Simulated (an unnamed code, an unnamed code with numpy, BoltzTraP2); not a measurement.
# Carriers in GeF2 (invented, started as fluorite), part 3 of 3

How do electrons and holes move in GeF2 (invented, started as fluorite)? Find the band edges, their curvature and the transport coefficients against doping.

unnamed code; DFT LDA, scalar-relativistic, plane waves, PAW.

So far. Step 9 (Curvature at the band edges): The refined gap is 3.686 eV, 7 meV under the value on the ground-state mesh, which misses an extremum. Step 10 (Transport from the interpolated bands): The thermal density-of-states mass of electrons, 3.0 mₑ, agrees with 2.9 mₑ from the curvature and the valley count.

## (11) BoltzTraP2

A public code on the same bands checks the own sums.

This step: DFT LDA, scalar-relativistic, plane waves, PAW; rigid bands, constant relaxation time (BoltzTraP2 26.3.1).

Command:

```console
btp2 -vv -n 2 interpolate -m 5 -e -0.14 -E 0.14 boltztrap.boltztrap
btp2 -vv -n 2 integrate interpolation.bt2 300:801:250
```

Numbers of over 12 decimals in the logs are rounded to 6 here.

The program printed:

```text
[... loader messages cut ...]
INFO    │ successfully loaded a VASP calculation
INFO    │ Fermi energy: 0.260634
INFO    │ Number of independent second-order linear response tensors: 1
INFO    │ Nvalence (before BANDANA) = 28.0
INFO    │ BANDANA output
INFO    │ 13 0.083582 0.192869 True
INFO    │ 14 0.328399 0.395601 True
INFO    │ 15 0.390437 0.462375 True
INFO    │ 16 0.390437 0.462375 True
INFO    │ Nvalence (after BANDANA chops off low and high lying bands) = 2.0
INFO    │ there are 195 irreducible k points in the input
INFO    │ 975 irreducible k points have been requested
INFO    │ 48 unique rotations
INFO    │ 46800 total k points in the sphere
INFO    │ 1174 irreducible k points have been generated
INFO    │ the interpolation took 0.38 s
INFO    │ about to save the results to <dir>
INFO    │ saving the results took 0.0667 s
INFO    │ successfully loaded a BT2 calculation
INFO    │ Fermi energy: 0.260634
INFO    │ sucessfully loaded interpolation.bt2
INFO    │ rebuilding the bands took 0.433 s
INFO    │ computing the DOS took 0.259 s
INFO    │ smoothing the DOS took 0.00075 s
INFO    │ Temperatures: [300. 550. 800.]
INFO    │ Fermi level from DFT: 0.260634
INFO    │ Refined Fermi level: 0.260621
INFO    │ Intrinsic chemical potential for each T: [0.26062084 0.26062084 0.26062084]
INFO    │ Chemical potentials: [0.10707661 0.10755124 0.10802588 0.10850051 0.10897515 0.10944978
INFO    │  ...
INFO    │ computing the FD moments took 0.25 s
INFO    │ trace output file: interpolation.trace
INFO    │ conductivity/seebeck output file: interpolation.condtens
INFO    │ Hall coefficient output file: interpolation.halltens
INFO    │ JSON output file: interpolation.btj
```

The job ended after 5.1 s (2 threads of Arm Neoverse V1, shared host; peak memory 0.36 GiB).

Resolved: 1.6 or more steps of the interpolation mesh to the thermal or Fermi wavevector, and some 400 points in the thermal shell; interpolated between the rows of .condtens and .halltens to the stated doping; x, y and z agree. Transport, by row:

```tsv
T (K)	doping (cm^-3, + holes)	mu - E_VBM (eV)	S x (uV/K)	sigma/tau x (1/(Ω m s))	kappa_e/tau x (W/(m K s))	R_H xyz, B along z (cm³/C)	resolved by the mesh
300	-1.00e21	3.812	-69.4	3.70e19	2.40e14	-0.00525	no
300	-3.00e20	3.729	-148	1.14e19	6.31e13	-0.0173	no
300	-1.00e20	3.686	-236.2	3.79e18	1.96e13	-0.0523	yes
300	-3.00e19	3.65	-337.7	1.14e18	5.74e12	-0.175	yes
300	-1.00e19	3.62	-431.7	3.78e17	1.90e12	-0.527	yes
300	-1.00e18	3.56	-629.8	3.78e16	1.89e11	-5.27	yes
300	1.00e18	0.2097	886.3	8.69e15	3.05e10	-0.0255	yes
300	1.00e19	0.1502	688	8.69e16	3.08e11	-0.00269	yes
300	3.00e19	0.1217	593.4	2.61e17	9.24e11	-9.45e-4	yes
300	1.00e20	0.0904	489.6	8.68e17	3.08e12	-3.33e-4	yes
300	3.00e20	0.0614	394.9	2.60e18	9.27e12	-1.57e-4	yes
300	1.00e21	0.0284	291	8.60e18	3.11e13	-9.36e-5	yes
550	-1.00e21	3.803	-115.2	3.65e19	3.94e14	-0.00527	yes
550	-3.00e20	3.703	-207	1.12e19	1.07e14	-0.0175	yes
550	-1.00e20	3.639	-298.8	3.73e18	3.44e13	-0.0524	yes
550	-3.00e19	3.578	-401.6	1.12e18	1.02e13	-0.175	yes
550	-1.00e19	3.524	-496	3.74e17	3.37e12	-0.524	yes
550	-1.00e18	3.415	-694.2	3.74e16	3.35e11	-5.24	yes
550	1.00e18	0.4168	917.9	8.10e15	4.58e10	-0.602	yes
550	1.00e19	0.3077	719.6	8.10e16	4.63e11	-0.0604	yes
550	3.00e19	0.2555	624.9	2.43e17	1.39e12	-0.0202	yes
550	1.00e20	0.1983	521.1	8.10e17	4.64e12	-0.00609	yes
550	3.00e20	0.1455	426.2	2.43e18	1.40e13	-0.00206	yes
550	1.00e21	0.0861	321.7	8.06e18	4.72e13	-6.56e-4	yes
800	-1.00e21	3.786	-149.6	3.58e19	5.30e14	-0.00529	yes
800	-3.00e20	3.665	-245.9	1.09e19	1.49e14	-0.0176	yes
800	-1.00e20	3.579	-338.7	3.66e18	4.85e13	-0.0526	yes
800	-3.00e19	3.492	-441.8	1.10e18	1.44e13	-0.175	yes
800	-1.00e19	3.416	-536.3	3.67e17	4.79e12	-0.526	yes
800	-1.00e18	3.256	-734.5	3.67e16	4.77e11	-5.26	yes
800	1.00e18	0.6295	933.2	7.74e15	5.92e10	-1.12	yes
800	1.00e19	0.4707	734.9	7.74e16	5.98e11	-0.113	yes
800	3.00e19	0.3949	640.2	2.32e17	1.80e12	-0.0376	yes
800	1.00e20	0.3116	536.4	7.74e17	6.00e12	-0.0113	yes
800	3.00e20	0.2351	441.4	2.32e18	1.81e13	-0.00381	yes
800	1.00e21	0.1494	336.8	7.71e18	6.09e13	-0.00118	yes
```

Where its mesh resolves the carriers it lies within 3 µV/K of the own sums, in the mean over directions.

## (12) Transport again, with the gap or the interpolation changed

Another number of star functions tests whether the interpolation has settled.

This step: DFT LDA, scalar-relativistic, plane waves, PAW (unnamed code with numpy post-processing).

Mean of the diagonal. The Seebeck coefficient by n-type doping:

```tsv
n-type doping (cm^-3)	300 K (μV/K)	600 K (μV/K)	900 K (μV/K)
1.0e17	-830	-902	-946
1.0e18	-631	-703	-747
3.0e18	-537	-609	-652
1.0e19	-433	-505	-549
3.0e19	-339	-411	-454
1.0e20	-237	-308	-351
3.0e20	-	-215	-258
1.0e21	-68	-122	-161
```

Mean of the diagonal. Table of Seebeck coefficient by p-type doping:

```tsv
p-type doping (cm^-3)	300 K (μV/K)	600 K (μV/K)	900 K (μV/K)
1.0e17	1087	1121	1136
1.0e18	889	923	938
3.0e18	794	828	843
1.0e19	690	724	740
3.0e19	596	630	645
1.0e20	492	526	541
3.0e20	397	431	446
1.0e21	293	326	342
```

Settings: bands on 18×18×18 points, 283 star functions (1 a point), sums on 63×63×63; no shift of the gap.

For p-type 1e18 cm⁻³ at 900 K the Seebeck coefficient goes from 938 to 938 µV/K.

## (13) Results

| Item | Value |
| --- | --- |
| gap | 3.686 eV, indirect |
| valence-band maximum | L |
| conduction-band minimum | Γ–X at 0.80 |
| electron masses (mₑ) | 0.519, 0.519, 2.45 |
| electron valleys | 6 |
| hole valleys | 4 |
| hole masses along [100], from the top branch down (mₑ) | 2.95 |
| hole masses along [111], from the top branch down (mₑ) | 9.64 |
| Seebeck coefficient at 300 K, n-type 1e19 cm⁻³ (x, y, z) | -431, -431, -431 µV/K |
| Seebeck coefficient at 300 K, p-type 1e19 cm⁻³ (x, y, z) | 690, 690, 690 µV/K |

GeF2 (invented, started as fluorite) has an indirect gap of 3.69 eV at this level, from L to Γ–X at 0.80, with conductivity masses of 0.70 mₑ (from the curvature) for electrons and 3.3 mₑ (thermal average) for holes. The conduction valley is strongly anisotropic: its heaviest mass is 4.7 times its lightest. At 1e20 cm⁻³ and 300 K the power factor over τ is about equal for electrons and holes. BoltzTraP2 and the finer own interpolation differ by 2 µV/K in the median over 10 shared points, 3 at most. Between 1e17 and 1e18 cm⁻³ the Seebeck coefficient of holes falls by 199 µV/K, the (k/e) ln 10 = 198 µV/K a decade of a non-degenerate gas. At 300 K and 1e18 cm⁻³ the holes give a Lorenz number of 1.17e-8 V²/K², against 1.86e-8 for one parabolic band: bands that are flat along one direction or narrow against kT pull it down (1.49e-8 in two dimensions). Holes in wide-gap halides tend to trap themselves and hop, and such crystals are hard to dope, so the p-type rows are formal. Semilocal functionals usually give gaps that are too small, and light masses that are too light along with them. Spin–orbit coupling is left out, which can shift and split bands of the heavier elements. The structure was built on a prototype and is not known to exist; its stability against other structures was not tested. A zone-centre mode is imaginary: this structure is unstable and would distort. Heavy hole masses rest on level differences of a few meV, which the changing plane-wave count disturbs at this cutoff; they can be off by a quarter.

[Launcher and loader lines and one remark on files are left out of these logs.]

[Logs are printed without paths, hosts, clocks, repeated set-up lines and the standing remarks that a program may print on its own settings, such as how far it seeks lower states.]

[Hosts, paths, dates, database ids (printed as entryN), source tags and the programs' standing remarks are cut or masked in the printed files.]
